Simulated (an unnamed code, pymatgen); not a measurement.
# An unknown phase: cell and symmetry from its lines

A single-phase powder gives the lines below with Ag Kα (mean) X-rays, λ = 0.560885 Å. It contains Rh, As and Zn. Its calculated density is 7.96 g/cm³.

Simulated with pymatgen: kinematic powder X-ray diffraction, neutral independent atoms without anomalous dispersion, Lorentz-polarisation factor of an unpolarised beam without monochromator; no thermal factor. Listed are lines of intensity 0.1 or more between 1° and 35°, the first 40.

```
2θ (°)      I
 7.081   35.6
 8.127    4.3
10.351    0.2
12.552  100.0
12.915   50.7
14.189    4.4
14.658   89.2
16.296   17.0
16.782    1.3
17.595   47.8
19.232    9.5
19.583   31.8
20.455    6.1
20.787   32.9
21.353    0.7
21.985    7.3
22.352    0.3
23.783   24.8
24.266    9.2
24.355   29.5
24.549    7.9
25.258    3.1
25.998    1.5
26.048    0.9
26.834    0.4
27.362   25.2
28.466    2.7
28.602    5.5
28.710    9.4
29.563   10.6
29.973    0.9
30.016    1.2
30.437    2.6
30.709    0.3
31.790   18.6
32.161    3.5
32.230    5.7
32.283   14.6
32.380    6.1
32.933    1.2
```

**Task.** Index the lines, give the cell and say what the absences tell of the space group.

The lines index on tetragonal axes, where 1/d² = (h² + k²)/a² + l²/c². Least squares over the listed lines gives 1/a² = 0.051728 and 1/c² = 0.012122 Å⁻².

| 2θ (°) | 1/d² obs | hkl | 1/d² calc |
| --- | --- | --- | --- |
| 7.081 | 0.04849 | 002 | 0.04849 |
| 8.127 | 0.06385 | 101 | 0.06385 |
| 10.351 | 0.10346 | 110 | 0.10346 |
| 12.552 | 0.15195 | 112 | 0.15195 |
| 12.915 | 0.16083 | 103 | 0.16083 |
| 14.189 | 0.19395 | 004 | 0.19396 |
| 14.658 | 0.20691 | 200 | 0.20691 |
| 16.296 | 0.25541 | 202 | 0.25540 |
| 16.782 | 0.27076 | 211 | 0.27076 |
| 17.595 | 0.29742 | 114 | 0.29741 |
| 19.232 | 0.35479 | 105 | 0.35479 |
| 19.583 | 0.36773 | 213 | 0.36774 |
| 20.455 | 0.40086 | 204 | 0.40087 |
| 20.787 | 0.41383 | 220 | 0.41383 |

(The table shows the first 14 lines; the rest index alike.) Cell: a = 4.3968 Å, c = 9.0825 Å; volume 175.6 Å³.

All indices obey h+k+l=2n, so the lattice is body-centred (I). The space group sets no further condition on zones or rows. Absences alone leave I4, I-4, I4/m, I422, I4mm, I-4m2, I-42m and I4/mmm; intensities must choose among them.

The cell's mass is ρV/1.6605 = 842 u, which 2 × ZnAs2Rh2 (421.06 u each) matches.

The structure behind the pattern is ZnAs2Rh2 in I4/mmm (no. 139):

```csv
site,atom,x,y,z
4d,Rh,1/2,0,1/4
4e,As,0,0,0.3665
2a,Zn,0,0,0
```

A made-up structure: cell and coordinates come from a PBE relaxation of a made-up starting structure.

Run times and hardware (ZnAs2Rh2), all on 4 threads of Arm Neoverse V2, shared host:

| program | run | level | atoms | k-mesh | cutoff | wall time |
| --- | --- | --- | --- | --- | --- | --- |
| pymatgen | X-ray powder pattern | – | – | – | – | 1.1 s |
| unnamed code | cell relaxation | PBE | 5 | 10×10×10 | 420 eV | 68 s |

[Logs are printed without paths, hosts, clocks, repeated set-up lines and the standing remarks that a program may print on its own settings, such as how far it seeks lower states.]

[A formula made up here can match a known compound.]
